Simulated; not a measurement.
# The 1T-NiS2 bilayer (AA) under a gate, part 3 of 3

Wanted: Fermi level and gate voltage of the 1T-NiS2 bilayer (AA) as it is charged.

Plane-wave DFT, PBE-D3(BJ), built-in PAW.

So far. Step 9 (Gated layer, added electrons -3×10¹³ per cm², start …): Against the uncharged case this takes -2.17 V.

## 10. Gated layer, added electrons -6×10¹³ per cm²

Input file input.yaml:

```yaml
crystal:
  lattice:
    - [3.3407205607, 0.0, 0.0]
    - [-1.6703602803, 2.8931488725, 0.0]
    - [0.0, 0.0, 43.9372632947]
  atoms:
    - { symbol: S, position: [0.6666666667, 0.3333333333, 0.4221928862] }
    - { symbol: Ni, position: [0.0, 0.0, 0.449160948] }
    - { symbol: S, position: [0.3333333333, 0.6666666667, 0.4752201396] }
    - { symbol: S, position: [0.6666666667, 0.3333333333, 0.5247798604] }
    - { symbol: Ni, position: [0.0, 0.0, 0.550839052] }
    - { symbol: S, position: [0.3333333333, 0.6666666667, 0.5778071138] }
  periodic: [true, true, false]
  symmetry: { detect: true }
total_charge: 0.057991
kpoints:
  mp_grid: { grid: [48, 48, 1] }
  band_path:
    path: [[0, 0, 0], [0.5, 0, 0], [0.33333333, 0.33333333, 0], [0, 0, 0]]
    npoints: 16
hamiltonian:
  xc: pbe
  dispersion: d3bj
scf:
  occupations: { method: fermi_dirac, width: 0.02585 }
  convergence: { dr2_threshold: 1.0e-10 }
output:
  forces: true
  eigenvalues: true
  dos: { projected: true, e_range: [-3, 3], de: 0.01 }
  write_potential: true
  write_density: true
  volumetric_format: npy
  elf: true
external_charges:
  - { charge: 0, barrier: 10, axis: 3, height: 28.887, sigma: 0.25 }
  - { charge: -0.057991, axis: 3, height: 30.387, sigma: 0.5 }
```

Run with:

```console
dft run input.yaml --threads 4 --pin off --max-ram 16384MiB --backend cpu --events-out ev --progress --plain --runs-dir out
```

Numbers of over 12 decimals in the logs are rounded to 6 here.

What it wrote:

```text
[...]
Crystal: 6 atoms, lattice volume = 424.663 Å³
Basis set: ecut = 420 eV, 8391 PW (Γ), exchange–correlation on 48×48×600 points (8 copies of the dense FFT grid, shifted against one another)
Bands: 36, of which v1, the nominal top of the filled ones, is band 30 counted from 1 (29 counted from 0)
Symmetry: 6 space group operations
k-points: 217 of 2304 (time reversal used)
[...]
--- Band table (eV; the first three rows and the last of 217) ---
  k-point 0: bands = [... 26 lower, -8.3734, -8.0245, -8.0245, -7.0631, -6.4056, -6.4056, -6.0160, -6.0160, ... 2 higher]
  k-point 1: bands = [... 26 lower, -8.3787, -8.0449, -8.0279, -7.0506, -6.4303, -6.4111, -6.0386, -6.0181, ... 2 higher]
  k-point 2: bands = [... 26 lower, -8.3943, -8.1043, -8.0383, -7.0242, -6.4958, -6.4268, -6.1044, -6.0242, ... 2 higher]
  k-point 216: bands = [... 26 lower, -9.5925, -9.5858, -9.3268, -9.2882, -7.5798, -7.5499, -6.3748, -6.3576, ... 2 higher]
[key lines of the parts left out:]
SCF converged after 17 iterations
Free energy (F): -15290.470705 eV
Fermi energy:    -7.609586 eV
```

Run time: 2.9 min. Hardware: 4 threads of Arm Neoverse V2, shared host; peak memory 2.3 GiB; 11 min of CPU time.

Against the uncharged case this takes -4.37 V.

## 11. Gated layer, added electrons -10×10¹³ per cm²

Changes to input.yaml since step 10:

```diff
@@ -14,3 +14,3 @@
   symmetry: { detect: true }
-total_charge: 0.057991
+total_charge: 0.096652
 kpoints:
@@ -36,2 +36,2 @@
   - { charge: 0, barrier: 10, axis: 3, height: 28.887, sigma: 0.25 }
-  - { charge: -0.057991, axis: 3, height: 30.387, sigma: 0.5 }
+  - { charge: -0.096652, axis: 3, height: 30.387, sigma: 0.5 }
```

What it wrote:

```text
[...]
Crystal: 6 atoms, lattice volume = 424.663 Å³
Basis set: ecut = 420 eV, 8391 PW (Γ), exchange–correlation on 48×48×600 points (8 copies of the dense FFT grid, shifted against one another)
Bands: 36, of which v1, the nominal top of the filled ones, is band 30 counted from 1 (29 counted from 0)
Symmetry: 6 space group operations
k-points: 217 of 2304 (time reversal used)
[...]
--- Band table (eV; the first three rows and the last of 217) ---
  k-point 0: bands = [... 26 lower, -9.8442, -9.4882, -9.4882, -8.5204, -7.8753, -7.8753, -7.4813, -7.4813, ... 2 higher]
  k-point 1: bands = [... 26 lower, -9.8494, -9.5082, -9.4916, -8.5083, -7.8999, -7.8807, -7.5038, -7.4834, ... 2 higher]
  k-point 2: bands = [... 26 lower, -9.8651, -9.5665, -9.5021, -8.4830, -7.9651, -7.8963, -7.5695, -7.4895, ... 2 higher]
  k-point 216: bands = [... 26 lower, -11.0705, -11.0575, -10.8036, -10.7365, -9.0525, -9.0012, -7.8400, -7.8111, ... 2 higher]
[key lines of the parts left out:]
SCF converged after 18 iterations
Free energy (F): -15290.050879 eV
Fermi energy:    -9.089145 eV
```

Run time: 2.9 min. Hardware: 4 threads; peak memory 2.3 GiB.

The density of states has structure finer than the step of the table below, so its rows give means over 0.1 eV, whole bins alone (the curve runs from -3 to 1.99 eV). Peaks (eV: height): -2.91: 10.3, -2.44: 19.0, -2.37: 22.8, -2.04: 13.5, -1.98: 18.2, -1.75: 15.6, 0.86: 16.0.

Table of density of states by energy, zero at the Fermi level; means over each step:

```csv
energy (eV),density of states (states/eV a cell)
-2.9,7.57
-2.8,4.91
-2.7,3.23
-2.6,5.00
-2.5,12.6
-2.4,18.0
-2.3,10.2
-2.2,7.54
-2.1,7.42
-2.0,12.2
-1.9,5.68
-1.8,6.85
-1.7,7.29
-1.6,5.44
-1.5,5.34
-1.4,6.59
-1.3,5.39
-1.2,5.69
-1.1,4.06
-1.0,3.55
-0.9,3.13
-0.8,3.07
-0.7,2.44
-0.6,2.03
-0.5,1.79
-0.4,2.36
-0.3,0.759
-0.2,0.444
-0.1,0.343
0.0,2.14
0.1,3.15
0.2,5.22
0.3,4.76
0.4,3.69
0.5,2.96
0.6,5.00
0.7,3.07
0.8,4.31
0.9,7.21
1.0,4.73
1.1,5.73
1.2,7.49
1.3,5.73
1.4,7.47
1.5,7.06
1.6,2.45
1.7,0
```

Against the uncharged case this takes -7.34 V.

## 12. The series together

This step: plane-wave DFT, PBE-D3(BJ), built-in PAW; charging by gates.

The potential behind each gate is read from every run and counted from the uncharged case.

Voltage on the gate against the layer's Fermi level, from the uncharged case. Table of gate voltage by added electrons:

```csv
added electrons (10¹³ per cm²),gate voltage (V)
-10.00,-7.34
-6.00,-4.37
-3.00,-2.17
-1.00,-0.721
0.00,0
1.00,0.718
3.00,2.14
6.00,4.25
10.00,6.99
```

Charge step over voltage step between neighbouring densities. Table of total capacitance by added electrons:

```csv
added electrons (10¹³ per cm²),total capacitance (µF/cm²)
-8.00,2.16
-4.50,2.19
-2.00,2.21
-0.50,2.22
0.50,2.23
2.00,2.25
4.50,2.28
8.00,2.34
```

Work function of the face away from the gate. The work function of the far face by added electrons:

```csv
added electrons (1e13 /cm²),work function of the far face (eV)
-10.00,5.42
-6.00,5.43
-3.00,5.44
-1.00,5.44
0.00,5.44
1.00,5.45
3.00,5.45
6.00,5.46
10.00,5.47
```

By hand: 10¹³ electrons per cm² are 0.001 e/Å², which by Gauss's law end a field of 0.181 V/Å. At 10×10¹³ holes per cm² the field towards a gate is 1.810 V/Å, which over the 5 Å from the outer atoms would drop 9.05 V; the run needs 7.34 V.

## 13. Varying the input

This step: plane-wave DFT, PBE-D3(BJ), built-in PAW.

An input spoilt on purpose, to show how the run answers: it repeats the earlier run at 1 × 10¹³ added electrons per cm² with crystal.atoms[4].position from [-0.0, 0.0, 0.550839052] to [0.69660033, 0.33333333, 0.42219289], and scf.max_iter set to 80.

Input file input.yaml:

```yaml
crystal:
  lattice:
    - [3.3407205607, 0.0, 0.0]
    - [-1.6703602803, 2.8931488725, 0.0]
    - [0.0, 0.0, 43.9372632947]
  atoms:
    - { symbol: S, position: [0.6666666667, 0.3333333333, 0.4221928862] }
    - { symbol: Ni, position: [0.0, 0.0, 0.449160948] }
    - { symbol: S, position: [0.3333333333, 0.6666666667, 0.4752201396] }
    - { symbol: S, position: [0.6666666667, 0.3333333333, 0.5247798604] }
    - { symbol: Ni, position: [0.69660033, 0.33333333, 0.42219289] }
    - { symbol: S, position: [0.3333333333, 0.6666666667, 0.5778071138] }
  periodic: [true, true, false]
  symmetry: { detect: true }
total_charge: -0.009665
kpoints:
  mp_grid: { grid: [48, 48, 1] }
hamiltonian:
  xc: pbe
  dispersion: d3bj
scf:
  occupations: { method: fermi_dirac, width: 0.02585 }
  convergence: { dr2_threshold: 1.0e-10 }
  max_iter: 80
output:
  forces: true
  eigenvalues: true
  write_potential: true
  write_density: true
  volumetric_format: npy
external_charges:
  - { charge: 0, barrier: 10, axis: 3, height: 28.887, sigma: 0.25 }
  - { charge: 0.009665, axis: 3, height: 30.387, sigma: 0.5 }
```

What it wrote:

```text
Engine: dft, aarch64-unknown-linux-gnu
Pseudopotentials: kind: paw
Pseudopotential: S, paw, valence charge 6, recommended cutoff 420 eV (normal), S.paw
Pseudopotential: Ni, paw, valence charge 18, recommended cutoff 420 eV (normal), Ni.paw
Functional definition: PBE
  parameter kappa = 0.804
  parameter beta = 0.066725
  exchange = pbe_x(kappa = kappa, mu = beta*pi^2/3)
  correlation = pbe_c(beta = beta)
Crystal: 6 atoms, lattice volume = 424.663 Å³
Basis set: ecut = 420 eV, 8391 PW (Γ), exchange–correlation on 48×48×600 points (8 copies of the dense FFT grid, shifted against one another)
Bands: 37, of which v1, the nominal top of the filled ones, is band 30 counted from 1 (29 counted from 0)
Symmetry: 1 space group operations
Space group: P1 (ITA 1), of the structure as read, at distance tolerance 7.5e-5 Å
k-points: 1154 of 2304 (time reversal used)
Non-local potential: S, projectors of the file, l = 0: 2, l = 1: 2, l = 2: 2
Non-local potential: Ni, projectors of the file, l = 0: 3, l = 1: 2, l = 2: 3, l = 3: 1
PAW form: soft (Blöchl's): semilocal exchange-correlation on the pseudo side does not see the compensation charge
PAW one-centre angular grid: S, 110 points (default); XC on 64 Gauss nodes
PAW one-centre angular grid: Ni, 590 points (default); XC on 64 Gauss nodes
Initial density: superposition of atomic densities (neutral atoms: chi_scale 0, normalization atom, screened)
Initial wavefunctions: pseudopotential atomic-orbital guess
Functional: x = pbe(κ = 0.804, μ = 0.219515), c = pbe(β = 0.066725)
SCF iter   1: F=—  HF=-2091.614934 eV  |F-HF|=—  |Δ(HF+E_count)|=         —  Δρ=1.70e-1  dr2=1.93e2  ethr=3.10e-3  ⟨swp⟩=25.0  Hψ=452594  notcnv=0
preconditioner: auto → LDOS  [metal: Δε(μ)=0.000 eV  Ē_g=9.174 eV  σ=0.026 eV  W_gap=0.00  n_scr=26 (ndim 8)  ℏωp=10.5 eV  f_vac=0.752  D(μ)=3.76/eV (n_scr^D=16)  β→1.0]
SCF iter   2: F=—  HF=-2125.090576 eV  |F-HF|=—  |Δ(HF+E_count)|=    3.35e1  Δρ=2.05e-1  dr2=1.04e2  ethr=3.10e-3  ⟨swp⟩=11.0  Hψ=251766  notcnv=0  defer=2765
SCF iter   3: F=—  HF=-2075.430244 eV  |F-HF|=—  |Δ(HF+E_count)|=    4.97e1  Δρ=2.26e-2  dr2=1.83e0  ethr=3.10e-3  ⟨swp⟩=9.9  Hψ=225394  notcnv=0  defer=1685
SCF iter   4: F=—  HF=-2074.769682 eV  |F-HF|=—  |Δ(HF+E_count)|=   6.61e-1  Δρ=2.06e-2  dr2=1.58e0  ethr=3.05e-3  ⟨swp⟩=6.8  Hψ=120117  notcnv=0  defer=1518
SCF iter   5: F=—  HF=-2074.672482 eV  |F-HF|=—  |Δ(HF+E_count)|=   9.72e-2  Δρ=1.38e-2  dr2=5.32e-1  ethr=2.64e-3  ⟨swp⟩=6.5  Hψ=107320  notcnv=0  defer=1592
SCF iter   6: F=—  HF=-2074.607951 eV  |F-HF|=—  |Δ(HF+E_count)|=   6.45e-2  Δρ=4.16e-3  dr2=5.32e-2  ethr=8.86e-4  ⟨swp⟩=4.7  Hψ=80403  notcnv=0  defer=1580
SCF iter   7: F=—  HF=-2074.605648 eV  |F-HF|=—  |Δ(HF+E_count)|=   2.30e-3  Δρ=8.78e-4  dr2=9.99e-3  ethr=8.87e-5  ⟨swp⟩=6.2  Hψ=102889  notcnv=0  defer=1629
SCF iter   8: F=—  HF=-2074.605426 eV  |F-HF|=—  |Δ(HF+E_count)|=   2.23e-4  Δρ=4.71e-4  dr2=1.30e-3  ethr=1.66e-5  ⟨swp⟩=3.8  Hψ=69501  notcnv=0  defer=1649
SCF iter   9: F=—  HF=-2074.605361 eV  |F-HF|=—  |Δ(HF+E_count)|=   6.41e-5  Δρ=1.10e-4  dr2=4.10e-5  ethr=2.17e-6  ⟨swp⟩=3.7  Hψ=93375  notcnv=0  defer=1512
SCF iter  10: F=—  HF=-2074.605174 eV  |F-HF|=—  |Δ(HF+E_count)|=   1.88e-4  Δρ=4.06e-5  dr2=4.55e-6  ethr=6.84e-8  ⟨swp⟩=4.5  Hψ=104153  notcnv=0  defer=1517
SCF iter  11: F=—  HF=-2074.604995 eV  |F-HF|=—  |Δ(HF+E_count)|=   1.79e-4  Δρ=1.44e-5  dr2=8.32e-7  ethr=7.59e-9  ⟨swp⟩=3.5  Hψ=85464  notcnv=0  defer=1522
SCF iter  12: F=—  HF=-2074.604996 eV  |F-HF|=—  |Δ(HF+E_count)|=   4.87e-7  Δρ=2.48e-6  dr2=2.95e-8  ethr=1.39e-9  ⟨swp⟩=3.2  Hψ=86476  notcnv=0  defer=1465
SCF iter  13: F=—  HF=-2074.604995 eV  |F-HF|=—  |Δ(HF+E_count)|=   1.12e-7  Δρ=1.97e-6  dr2=1.54e-8  ethr=4.91e-11  ⟨swp⟩=3.9  Hψ=106044  notcnv=0  defer=1461
SCF iter  14: F=—  HF=-2074.604995 eV  |F-HF|=—  |Δ(HF+E_count)|=   5.82e-8  Δρ=1.00e-6  dr2=4.13e-9  ethr=2.57e-11  ⟨swp⟩=2.1  Hψ=71029  notcnv=0  defer=1463
SCF iter  15: F=—  HF=-2074.604995 eV  |F-HF|=—  |Δ(HF+E_count)|=   1.23e-8  Δρ=2.71e-7  dr2=2.59e-10  ethr=6.89e-12  ⟨swp⟩=3.0  Hψ=93257  notcnv=0  defer=1459
```

Run time: 10 min. Hardware: 4 threads; peak memory 9.8 GiB.

Residual by cycle:

cycle, log10 residual and a bar from the least value:
```
        1        2.3 ##############################
        2        2.0 #############################
        4        0.2 #########################
        5       -0.3 ########################
        6       -1.3 #####################
        7       -2.0 ###################
        9       -4.4 #############
       10       -5.3 ###########
       11       -6.1 #########
       12       -7.5 #####
       14       -8.4 ###
       15       -9.6
```

The run was cut off at its time limit.

After 15 cycles the residual stands at 2.6e-10.

The fault put into the input: atoms that overlap.

## 14. A changed input

Another changed input: it repeats the earlier run at 1 × 10¹³ added electrons per cm² with scf.occupations.method from fermi_dirac to gaussian and scf.occupations.width from 0.02585 to 0.2.

Changes to input.yaml since step 13:

```diff
@@ -10,3 +10,3 @@
     - { symbol: S, position: [0.6666666667, 0.3333333333, 0.5247798604] }
-    - { symbol: Ni, position: [0.69660033, 0.33333333, 0.42219289] }
+    - { symbol: Ni, position: [0.0, 0.0, 0.550839052] }
     - { symbol: S, position: [0.3333333333, 0.6666666667, 0.5778071138] }
@@ -21,5 +21,4 @@
 scf:
-  occupations: { method: fermi_dirac, width: 0.02585 }
+  occupations: { method: gaussian, width: 0.2 }
   convergence: { dr2_threshold: 1.0e-10 }
-  max_iter: 80
 output:
```

What it wrote:

```text
[...]
Crystal: 6 atoms, lattice volume = 424.663 Å³
Basis set: ecut = 420 eV, 8391 PW (Γ), exchange–correlation on 48×48×600 points (8 copies of the dense FFT grid, shifted against one another)
Bands: 37, of which v1, the nominal top of the filled ones, is band 30 counted from 1 (29 counted from 0)
Symmetry: 6 space group operations
k-points: 217 of 2304 (time reversal used)
[...]
SCF iter   1: F=—  HF=-15291.942928 eV  |F-HF|=—  |Δ(HF+E_count)|=         —  Δρ=4.12e-2  dr2=7.70e0  ethr=3.10e-3  ⟨swp⟩=16.0  Hψ=61704  notcnv=0
[...]
SCF iter  14: F=-15290.972184 eV  HF=-15290.972184 eV  |F-HF|=8.73e-11  |Δ(HF+E_count)|=  8.55e-11  Δρ=2.61e-8  dr2=6.35e-12  ethr=1.00e-12  ⟨swp⟩=23.0  Hψ=81475  notcnv=0
SCF 1 converged in 14 iterations: F = -15290.972184 eV  dr2 = 6.35e-12
[...]
SCF converged after 14 iterations
Free energy (F): -15290.972184 eV
[...]
Internal energy: -15290.930189 eV  (E = F + TS)
E sigma→0 (E₀):  -15290.951186 eV
Entropy (-TS):   -0.041996 eV (-6.999 meV/atom)
Fermi energy:    -5.122938 eV
[...]
--- Forces (eV/Å), atoms and charges each counted from 1 ---
  atom   1  S     -0.00000000     0.00000000     0.00078059
  atom   2  Ni    -0.00000000    -0.00000000    -0.00749891
  atom   3  S      0.00000000     0.00000000     0.00794095
  atom   4  S     -0.00000000     0.00000000    -0.01513515
  atom   5  Ni     0.00000000     0.00000000     0.00854675
  atom   6  S      0.00000000    -0.00000000     0.00062045
  external charge   1     0.00000000     0.00000000     0.00561929
  external charge   2     0.00000000     0.00000000    -0.00087415
  max |Σ_I F_I| component, the external charges' with the atoms': 1.82e-7 eV/Å
--- Band table (eV; the first three rows and the last of 217) ---
  k-point 0: bands = [... 26 lower, -5.8520, -5.5088, -5.5088, -4.5624, -3.8848, -3.8848, -3.4952, -3.4952, ... 3 higher]
  k-point 1: bands = [... 26 lower, -5.8572, -5.5295, -5.5121, -4.5492, -3.9096, -3.8903, -3.5178, -3.4973, ... 3 higher]
  k-point 2: bands = [... 26 lower, -5.8726, -5.5904, -5.5224, -4.5209, -3.9755, -3.9062, -3.5839, -3.5034, ... 3 higher]
  k-point 216: bands = [... 26 lower, -7.0574, -7.0566, -6.7934, -6.7872, -5.0576, -5.0524, -3.8594, -3.8567, ... 3 higher]
```

Elapsed: 2 min, on 4 threads; peak memory 2.4 GiB.

```csv
quantity,this run,earlier run,difference
"potential beyond the upper barrier and gate, less the barrier, from the Fermi level (eV)",4.749,4.699,0.050
```

It moves by +0.0503 eV.

The change shows in the results, which are not taken further.

## 15. Summary of results

```
gap with uncharged gates                    : none
gate voltage at 10×10¹³ holes per cm²       : -7.34 V
gate voltage at 10×10¹³ electrons per cm²   : +6.99 V
total capacitance near 8×10¹³ holes per cm² : 2.16 µF/cm²
```

What this shows: Putting 10×10¹³ holes per cm² on the layer takes -7.34 V on the gate; how far the Fermi level moves against the bands is taken for single layers without spin and with an even electron count alone. Plates 5 Å apart would give 1.77 µF/cm² in vacuum; the computed total runs from 2.2 to 2.34 µF/cm². A value over that of the plates means that the screening charge has its centre outside the outer atoms; a low density of states works the other way. Few carriers sample few k-points, so the slopes at the lowest densities depend on the mesh and on the temperature. The gates are charged sheets behind model barriers, not atoms. The main runs have no spin polarisation; a magnetic state could lie lower and would change these results. After relaxation neighbouring layers come as close as 2.2 Å along the normal, so they are bonded in part and no longer a van der Waals stack.

[Logs are printed without paths, hosts, clocks, repeated set-up lines and the standing remarks that a program may print on its own settings, such as how far it seeks lower states.]

[Hosts, paths, dates, database ids (printed as entryN), source tags and the programs' standing remarks are cut or masked in the printed files.]

[Maps of the electrostatic potential energy from the program leave out the sawtooth potential of an applied field or a dipole correction, so their vacuum need not be flat; planar profiles and work functions include it.]
